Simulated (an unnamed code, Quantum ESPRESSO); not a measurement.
# LaSc (Pm-3m): what goes wrong in a phonon run

Wanted: the program's answer to mistakes in the inputs for LaSc (Pm-3m).

Program: Quantum ESPRESSO 7.5. Level of theory: DFT PBE, scalar-relativistic, plane waves, SG15 norm-conserving pseudopotentials. Results are calculated unless marked as measured.

The structure was built from a prototype and need not be the compound's stable phase.

### 1. Set-up

It takes space group Pm-3m (No. 221, cubic). Conventional cell: a = 3.952 Å, b = 3.952 Å, c = 3.952 Å, α = 90.00°, β = 90.00°, γ = 90.00°. Nearest to La lie 8 Sc at 3.42 Å. Sc has 8 La at 3.42 Å nearest. Farther neighbours are not listed.

Structure file:

```cif
data_structure
_symmetry_space_group_name_H-M 'Pm-3m'
_symmetry_Int_Tables_number 221
_cell_length_a 3.9521
_cell_length_b 3.9521
_cell_length_c 3.9521
_cell_angle_alpha 90.000
_cell_angle_beta 90.000
_cell_angle_gamma 90.000
_cell_volume 61.73
loop_
_atom_site_label
_atom_site_type_symbol
_atom_site_symmetry_multiplicity
_atom_site_Wyckoff_symbol
_atom_site_fract_x
_atom_site_fract_y
_atom_site_fract_z
_atom_site_occupancy
La1 La 1 a 0.00000 0.00000 0.00000 1
Sc1 Sc 1 b 0.50000 0.50000 0.50000 1
```

### 2. Ground state

Perturbation theory inherits every error of the wavefunctions, so the threshold is set near the limit of the arithmetic. Occupations are smeared.

File scf.in:

```
 &control
    calculation='scf',
    prefix='x',
    outdir='./tmp',
    pseudo_dir='./pseudo',
    tprnfor=.true.,
    tstress=.true.,
 /
 &system
    ibrav=1,
    celldm(1)=7.46836612,
    nat=2,
    ntyp=2,
    ecutwfc=60.0,
    occupations='smearing',
    smearing='mv',
    degauss=0.02,
 /
 &electrons
    conv_thr=1.0d-12,
    mixing_beta=0.7,
    electron_maxstep=100,
 /
ATOMIC_SPECIES
 La    138.9055  La.upf
 Sc     44.9559  Sc.upf
ATOMIC_POSITIONS crystal
 La     0.000000000   0.000000000   0.000000000
 Sc     0.500000000   0.500000000   0.500000000
K_POINTS automatic
 8 8 8 0 0 0
```

Command:

```sh
$ OMP_NUM_THREADS=1 mpirun -n 4 pw.x -nk 4 -in scf.in > scf.out
```

Output:

```text
[banners, grids, parts of the stress and lines that vanish by symmetry left out]
Program PWSCF v.7.5
     bravais-lattice index     =            1
     lattice parameter (alat)  =       7.4684  a.u.
[...]
kinetic-energy cutoff     =      60.0000  Ry
     charge density cutoff     =     240.0000  Ry
     scf convergence threshold =      1.0E-12
[...]
Exchange-correlation= PBE
                           (   1   4   3   4   0   0   0)
[...]
48 Sym. Ops., with inversion, found
[...]
number of k points=    35  Marzari-Vanderbilt smearing, width (Ry)=  0.0200
[...]
c_bands:  1 eigenvalues not converged
     c_bands:  2 eigenvalues not converged
     c_bands:  1 eigenvalues not converged
     c_bands:  2 eigenvalues not converged
[...]
c_bands:  1 eigenvalues not converged
[...]
c_bands:  1 eigenvalues not converged
[...]
End of self-consistent calculation
[...]
the Fermi energy is    10.3791 ev
!    total energy              =    -155.78460180 Ry
[...]
convergence has been achieved in  26 iterations
[...]
atom    1 type  1   force =     0.00000000    0.00000000    0.00000000
     atom    2 type  2   force =     0.00000000    0.00000000    0.00000000
     Total force =     0.000000     Total SCF correction =     0.000000
[...]
total   stress  (Ry/bohr**3)                   (kbar)     P=        0.01
[...]
XML data file, charge density, pseudopotentials, collected wavefunctions

   JOB DONE.
```

Wall time 19 s (4 MPI ranks of Arm Neoverse V2, shared host); 75 s of CPU time.

This step gave:

| Property | Result |
| --- | --- |
| volume per atom | 30.86 Å³ |
| pressure | 0.001 GPa |
| gap on the k-mesh | 0 eV |

The cell stands at 0.001 GPa, close enough for phonons.

### 3. Linear response on the mesh

Linear response treats each wavevector in the unit cell, with no supercell; the 2×2×2 mesh fixes the range of the force constants to be had.

File ph.in:

```
phonons
 &inputph
    prefix='x',
    outdir='./tmp',
    fildyn='x.dyn',
    tr2_ph=1.0d-18,
    alpha_mix(1)=0.4,
    nmix_ph=8,
    ldisp=.true.,
    nq1=2,
    nq2=2,
    nq3=2,
 /
```

Command:

```sh
$ OMP_NUM_THREADS=1 mpirun -n 4 ph.x -nk 4 -in ph.in > ph.out
```

Output:

```text
[banners, grids, parts of the stress and lines that vanish by symmetry left out]
[banner, memory and clock lines left out]
Program PHONON v.7.5

     ./tmp/x.save/

     IMPORTANT: XC functional enforced from input :
     Exchange-correlation= PBE
                           (   1   4   3   4   0   0   0)
     Any further DFT definition will be discarded
     Please, verify this is what you really want

     G-vector sticks info

     Reading collected, re-writing distributed wavefunctions in ./tmp/

     Dynamical matrices for ( 2, 2, 2)  uniform grid of q-points
     (   4 q-points):
       N         xq(1)         xq(2)         xq(3)
       1   0.000000000   0.000000000   0.000000000
       2   0.000000000   0.000000000  -0.500000000
       3   0.000000000  -0.500000000  -0.500000000
       4  -0.500000000  -0.500000000  -0.500000000

     Number and degeneracy of irreps per q-point
       N         xq(1)         xq(2)         xq(3)   N irreps
       1   0.000000000   0.000000000   0.000000000       2
        3   3
       2   0.000000000   0.000000000  -0.500000000       4
        1   2   1   2
       3   0.000000000  -0.500000000  -0.500000000       4
        1   1   2   2
       4  -0.500000000  -0.500000000  -0.500000000       2
        3   3

     Calculation of q =    0.0000000   0.0000000   0.0000000

     phonons

     bravais-lattice index     =            1
     lattice parameter (alat)  =       7.4684  a.u.
     unit-cell volume          =     416.5593 (a.u.)^3
     number of atoms/cell      =            2
     number of atomic types    =            2
     kinetic-energy cut-off    =      60.0000  Ry
     charge density cut-off    =     240.0000  Ry
     convergence threshold     =      1.0E-18
     beta                      =       0.4000
     number of iterations used =            8
     Exchange-correlation= PBE
                           (   1   4   3   4   0   0   0)

     celldm(1)=    7.46837  celldm(2)=    0.00000  celldm(3)=    0.00000
     celldm(4)=    0.00000  celldm(5)=    0.00000  celldm(6)=    0.00000

     crystal axes: (cart. coord. in units of alat)
               a(1) = (  1.0000  0.0000  0.0000 )
               a(2) = (  0.0000  1.0000  0.0000 )
               a(3) = (  0.0000  0.0000  1.0000 )

     reciprocal axes: (cart. coord. in units 2 pi/alat)
               b(1) = (  1.0000  0.0000  0.0000 )
               b(2) = (  0.0000  1.0000  0.0000 )
               b(3) = (  0.0000  0.0000  1.0000 )

     Atoms inside the unit cell:

     Cartesian axes

     site n.  atom      mass           positions (alat units)
        1  La    138.9055   tau(    1) = (    0.00000    0.00000    0.00000  )
        2  Sc     44.9559   tau(    2) = (    0.50000    0.50000    0.50000  )

     Computing dynamical matrix for
                    q = (   0.0000000   0.0000000   0.0000000 )

     49 Sym.Ops. (with q -> -q+G )

     G cutoff =  339.0804  (  26145 G-vectors)     FFT grid: ( 40, 40, 40)

     number of k points=    35  Marzari-Vanderbilt smearing, width (Ry)=  0.0200

     PseudoPot. # 1 for La read from file:
     ./pseudo/La.upf
     Pseudo is Norm-conserving, Zval = 11.0
     Using radial grid of  602 points,  8 beta functions with:
                l(1) =   0
                l(2) =   0
                l(3) =   1
                l(4) =   1
                l(5) =   2
                l(6) =   2
                l(7) =   3
                l(8) =   3

     PseudoPot. # 2 for Sc read from file:
     ./pseudo/Sc.upf
     Pseudo is Norm-conserving, Zval = 11.0
     Using radial grid of  602 points,  6 beta functions with:
                l(1) =   0
                l(2) =   0
                l(3) =   1
                l(4) =   1
                l(5) =   2
                l(6) =   2

     Mode symmetry, O_h (m-3m)  point group:

     Atomic displacements:
     There are    2 irreducible representations

     Representation     1      3 modes -  To be done

     Representation     2      3 modes -  To be done

     Alpha used in Ewald sum =   2.3000

     Representation #   1 modes #   1   2   3

     Self-consistent Calculation
      iter #   1   av.it.:   7.9
      thresh= 1.000E-02 alpha_mix =  0.400 |ddv_scf|^2 =  2.221E-06
      iter #   2   av.it.:  14.5
      thresh= 1.490E-04 alpha_mix =  0.400 |ddv_scf|^2 =  5.412E-08
      iter #   3   av.it.:  15.4
      thresh= 2.326E-05 alpha_mix =  0.400 |ddv_scf|^2 =  2.796E-09
      iter #   4   av.it.:  14.4
      thresh= 5.288E-06 alpha_mix =  0.400 |ddv_scf|^2 =  2.440E-10
      iter #   5   av.it.:  15.1
      thresh= 1.562E-06 alpha_mix =  0.400 |ddv_scf|^2 =  5.696E-12
      iter #   6   av.it.:  15.8
      thresh= 2.387E-07 alpha_mix =  0.400 |ddv_scf|^2 =  1.386E-13
      iter #   7   av.it.:  15.1
      thresh= 3.723E-08 alpha_mix =  0.400 |ddv_scf|^2 =  2.572E-14
      iter #   8   av.it.:  15.8
      thresh= 1.604E-08 alpha_mix =  0.400 |ddv_scf|^2 =  7.404E-17
      iter #   9   av.it.:  16.1
      thresh= 8.605E-10 alpha_mix =  0.400 |ddv_scf|^2 =  1.918E-18
      iter #  10   av.it.:  15.5
      thresh= 1.385E-10 alpha_mix =  0.400 |ddv_scf|^2 =  1.227E-19

     End of self-consistent calculation

     Convergence has been achieved

     Representation #   2 modes #   4   5   6

     Self-consistent Calculation
      iter #   1   av.it.:   7.6
      thresh= 1.000E-02 alpha_mix =  0.400 |ddv_scf|^2 =  1.178E-06
      iter #   2   av.it.:  14.6
      thresh= 1.085E-04 alpha_mix =  0.400 |ddv_scf|^2 =  2.490E-08
      iter #   3   av.it.:  14.9
      thresh= 1.578E-05 alpha_mix =  0.400 |ddv_scf|^2 =  5.388E-10
      iter #   4   av.it.:  15.2
      thresh= 2.321E-06 alpha_mix =  0.400 |ddv_scf|^2 =  5.107E-11
[...]
End of self-consistent calculation

     Convergence has been achieved

     Number of q in the star =    1
     List of q in the star:
          1   0.000000000   0.000000000   0.000000000

     Diagonalizing the dynamical matrix

     q = (    0.000000000   0.000000000   0.000000000 )

 **************************************************************************
     freq (    1) =       0.205720 [THz] =       6.862069 [cm-1]
     freq (    2) =       0.205720 [THz] =       6.862069 [cm-1]
     freq (    3) =       0.205720 [THz] =       6.862069 [cm-1]
     freq (    4) =       4.965907 [THz] =     165.644816 [cm-1]
     freq (    5) =       4.965907 [THz] =     165.644816 [cm-1]
     freq (    6) =       4.965907 [THz] =     165.644816 [cm-1]
 **************************************************************************

     Mode symmetry, O_h (m-3m)  point group:

     freq (   1-   3) =          6.9  [cm-1]   --> T_1u G_15  G_4- I
     freq (   4-   6) =        165.6  [cm-1]   --> T_1u G_15  G_4- I

     Calculation of q =    0.0000000   0.0000000  -0.5000000
     [... set-up and bands at k+q left out ...]

     Mode symmetry, D_4h(4/mmm) point group:

     Atomic displacements:
     There are    4 irreducible representations

     Representation     1      1 modes -  To be done

     Representation     2      2 modes -  To be done

     Representation     3      1 modes -  To be done

     Representation     4      2 modes -  To be done

     Message from routine init_vloc:
     Interpolation table for Vloc re-allocated

     Alpha used in Ewald sum =   2.3000

     Representation #   1 mode #   1

     Self-consistent Calculation

[...]
End of self-consistent calculation

     Convergence has been achieved

     Representation #   2 modes #   2   3

     Self-consistent Calculation

[...]
End of self-consistent calculation

     Convergence has been achieved

     Representation #   3 mode #   4

     Self-consistent Calculation

[...]
End of self-consistent calculation

     Convergence has been achieved

     Representation #   4 modes #   5   6

     Self-consistent Calculation

[...]
End of self-consistent calculation

     Convergence has been achieved

     Number of q in the star =    3
     List of q in the star:
          1   0.000000000   0.000000000  -0.500000000
          2   0.000000000  -0.500000000   0.000000000
          3  -0.500000000   0.000000000   0.000000000

     Diagonalizing the dynamical matrix

     q = (    0.000000000   0.000000000  -0.500000000 )

 **************************************************************************
     freq (    1) =       2.068082 [THz] =      68.983790 [cm-1]
     freq (    2) =       2.068082 [THz] =      68.983790 [cm-1]
     freq (    3) =       2.752716 [THz] =      91.820739 [cm-1]
     freq (    4) =       3.793791 [THz] =     126.547233 [cm-1]
     freq (    5) =       4.662360 [THz] =     155.519574 [cm-1]
     freq (    6) =       4.662360 [THz] =     155.519574 [cm-1]
 **************************************************************************

     Mode symmetry, D_4h(4/mmm) point group:

     freq (   1-   2) =         69.0  [cm-1]   --> E_u  X_5' M_5'
     freq (   3-   3) =         91.8  [cm-1]   --> A_2u X_4' M_4'
     freq (   4-   4) =        126.5  [cm-1]   --> A_1g X_1  M_1
     freq (   5-   6) =        155.5  [cm-1]   --> E_g  X_5  M_5

     Calculation of q =    0.0000000  -0.5000000  -0.5000000
     [... set-up and bands at k+q left out ...]

     Mode symmetry, D_4h(4/mmm) point group:

     Atomic displacements:
     There are    4 irreducible representations

     Representation     1      1 modes -  To be done

     Representation     2      1 modes -  To be done

     Representation     3      2 modes -  To be done

     Representation     4      2 modes -  To be done

     Alpha used in Ewald sum =   2.3000

     Representation #   1 mode #   1

     Self-consistent Calculation

[...]
End of self-consistent calculation

     Convergence has been achieved

     Representation #   2 mode #   2

     Self-consistent Calculation

[...]
End of self-consistent calculation

     Convergence has been achieved

     Representation #   3 modes #   3   4

     Self-consistent Calculation

[...]
End of self-consistent calculation

     Convergence has been achieved

     Representation #   4 modes #   5   6

     Self-consistent Calculation

[...]
End of self-consistent calculation

     Convergence has been achieved

     Number of q in the star =    3
     List of q in the star:
          1   0.000000000  -0.500000000  -0.500000000
          2  -0.500000000  -0.500000000   0.000000000
          3  -0.500000000   0.000000000  -0.500000000

     Diagonalizing the dynamical matrix

     q = (    0.000000000  -0.500000000  -0.500000000 )

 **************************************************************************
     freq (    1) =       0.867042 [THz] =      28.921414 [cm-1]
     freq (    2) =       0.867042 [THz] =      28.921414 [cm-1]
     freq (    3) =       0.993903 [THz] =      33.153043 [cm-1]
     freq (    4) =       4.588765 [THz] =     153.064710 [cm-1]
     freq (    5) =       4.588765 [THz] =     153.064710 [cm-1]
     freq (    6) =       5.074298 [THz] =     169.260348 [cm-1]
 **************************************************************************

     Mode symmetry, D_4h(4/mmm) point group:

     freq (   1-   2) =         28.9  [cm-1]   --> E_u  X_5' M_5'
     freq (   3-   3) =         33.2  [cm-1]   --> A_2u X_4' M_4'
     freq (   4-   5) =        153.1  [cm-1]   --> E_u  X_5' M_5'
     freq (   6-   6) =        169.3  [cm-1]   --> B_1u X_2' M_2'

     Calculation of q =   -0.5000000  -0.5000000  -0.5000000
     [... set-up and bands at k+q left out ...]

     Mode symmetry, O_h (m-3m)  point group:

     Atomic displacements:
     There are    2 irreducible representations

     Representation     1      3 modes -  To be done

     Representation     2      3 modes -  To be done

     Alpha used in Ewald sum =   2.3000

     Representation #   1 modes #   1   2   3

     Self-consistent Calculation

[...]
End of self-consistent calculation

     Convergence has been achieved

     Representation #   2 modes #   4   5   6

     Self-consistent Calculation

[...]
iter #   4   av.it.:  15.7
      thresh= 2.674E-06 alpha_mix =  0.400 |ddv_scf|^2 =  4.231E-11

      iter #   5   av.it.:  13.7
      thresh= 6.505E-07 alpha_mix =  0.400 |ddv_scf|^2 =  8.098E-12

      iter #   6   av.it.:  14.8
      thresh= 2.846E-07 alpha_mix =  0.400 |ddv_scf|^2 =  6.049E-14

      iter #   7   av.it.:  16.0
      thresh= 2.459E-08 alpha_mix =  0.400 |ddv_scf|^2 =  7.664E-16

      iter #   8   av.it.:  15.3
      thresh= 2.768E-09 alpha_mix =  0.400 |ddv_scf|^2 =  1.625E-16

      iter #   9   av.it.:  15.5
      thresh= 1.275E-09 alpha_mix =  0.400 |ddv_scf|^2 =  1.520E-18

      iter #  10   av.it.:  16.4
      thresh= 1.233E-10 alpha_mix =  0.400 |ddv_scf|^2 =  2.038E-20

     End of self-consistent calculation

     Convergence has been achieved

     Number of q in the star =    1
     List of q in the star:
          1  -0.500000000  -0.500000000  -0.500000000

     Diagonalizing the dynamical matrix

     q = (   -0.500000000  -0.500000000  -0.500000000 )

 **************************************************************************
     freq (    1) =       2.386290 [THz] =      79.598061 [cm-1]
     freq (    2) =       2.386290 [THz] =      79.598061 [cm-1]
     freq (    3) =       2.386290 [THz] =      79.598061 [cm-1]
     freq (    4) =       3.706251 [THz] =     123.627235 [cm-1]
     freq (    5) =       3.706251 [THz] =     123.627235 [cm-1]
     freq (    6) =       3.706251 [THz] =     123.627235 [cm-1]
 **************************************************************************

     Mode symmetry, O_h (m-3m)  point group:

     freq (   1-   3) =         79.6  [cm-1]   --> T_1u G_15  G_4-
     freq (   4-   6) =        123.6  [cm-1]   --> T_2g G_25' G_5+


[key lines of the parts left out:]
the Fermi energy is    10.3791 ev
```

Wall time 14 min (4 MPI ranks); 56 min of CPU time.

Numbers from this step:

- largest acoustic frequency at the zone centre before the sum rule: 6.86 cm⁻¹
- highest optical zone-centre mode (no LO-TO term): 165.6 cm⁻¹
- lowest optical zone-centre mode: 165.6 cm⁻¹
- lowest mode on the q mesh (acoustic ones at the zone centre apart): 28.92 cm⁻¹

(Part 1 of 2 ends here.)

[Host names and launcher messages were left out of these logs when they were recorded.]

[Logs are printed without paths, hosts, clocks, repeated set-up lines and the standing remarks that a program may print on its own settings, such as how far it seeks lower states.]

[Hosts, paths, dates, database ids (printed as entryN), source tags and the programs' standing remarks are cut or masked in the printed files.]
